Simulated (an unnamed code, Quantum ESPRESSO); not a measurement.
# Are band offsets transitive? AlAs, GaAs and ZnSe

How the rows were computed: Quantum ESPRESSO 7.5, LDA with GBRV files. Each pair is a 5 + 5 layer (110) superlattice with atoms on ideal cubic sites at the pair's mean lattice constant; bulk valence tops are placed on the mean potential of each half. An offset X/Y is the valence top of Y less that of X.

```
interface  a (Å)  valence offset (eV)
AlAs/GaAs  5.625               +0.491
GaAs/ZnSe   5.63               −0.889
```

To predict: What is the offset AlAs/ZnSe, computed at a = 5.62 Å?

By hand: If offsets were properties of the bulk crystals alone, they would add: +0.491 + (−0.889) = −0.398 eV.

What the calculation gave: −0.520 eV; the sum misses by +0.122 eV. The rule holds roughly. The three lattice constants differ by up to 0.2 %, so strain shifts of the valence tops enter the miss along with interface dipoles.

**Limits.** No interface relaxation, no spin-orbit coupling, thickness untested.

Wall times in the study that this comes from, which may hold more runs than are used here (LDA), on shared hosts:

| program | run | formula | atoms | k-mesh | cutoff | hardware | runs | wall time |
| --- | --- | --- | --- | --- | --- | --- | --- | --- |
| Quantum ESPRESSO's pw.x | SCF | AlAs; GaAs; AlGaAs2 | 4 to 20 | 6×8×1 to 6×8×8 | 40 Ry | 4 MPI ranks of AMD EPYC 7R32 (Zen 2) | 3 | 6.8 s to 7.3 min each |
| Quantum ESPRESSO's pw.x | bands at fixed density | AlAs; GaAs | 4 | – | 40 Ry | 4 MPI ranks of AMD EPYC 7R32 (Zen 2) | 2 | 9.3 to 17 s each |
| Quantum ESPRESSO's average.x | – | AlAs; GaAs; AlGaAs2 | 4 to 20 | – | – | 1 thread of AMD EPYC 7R32 (Zen 2) | 3 | 0.73 to 1.2 s each |
| Quantum ESPRESSO's pw.x | SCF | GaAs; ZnSe; ZnGaAsSe | 4 to 20 | 6×8×1 to 6×8×8 | 40 Ry | 4 MPI ranks of Arm Neoverse V1 | 3 | 19 s to 39 min each |
| Quantum ESPRESSO's pw.x | bands at fixed density | GaAs; ZnSe | 4 | – | 40 Ry | 4 MPI ranks of Arm Neoverse V1 | 2 | 24 to 30 s each |
| Quantum ESPRESSO's average.x | – | GaAs; ZnSe; ZnGaAsSe | 4 to 20 | – | – | 1 thread of Arm Neoverse V1 | 3 | 0.47 to 0.56 s each |
| Quantum ESPRESSO's pw.x | SCF | AlAs; ZnSe; AlZnAsSe | 4 to 20 | 6×8×1 to 6×8×8 | 40 Ry | 4 MPI ranks of Intel Xeon 6975P-C (Granite Rapids) | 3 | 8.6 s to 4.1 min each |
| Quantum ESPRESSO's pw.x | bands at fixed density | AlAs; ZnSe | 4 | – | 40 Ry | 4 MPI ranks of Intel Xeon 6975P-C (Granite Rapids) | 2 | 12 to 29 s each |
| Quantum ESPRESSO's average.x | – | AlAs; ZnSe; AlZnAsSe | 4 to 20 | – | – | 1 thread of Intel Xeon 6975P-C (Granite Rapids) | 3 | 0.72 to 1.1 s each |

Each time is that of one step. Some steps read the files of earlier runs, which need not all be listed here.

[Logs are printed without paths, hosts, clocks, repeated set-up lines and the standing remarks that a program may print on its own settings, such as how far it seeks lower states.]
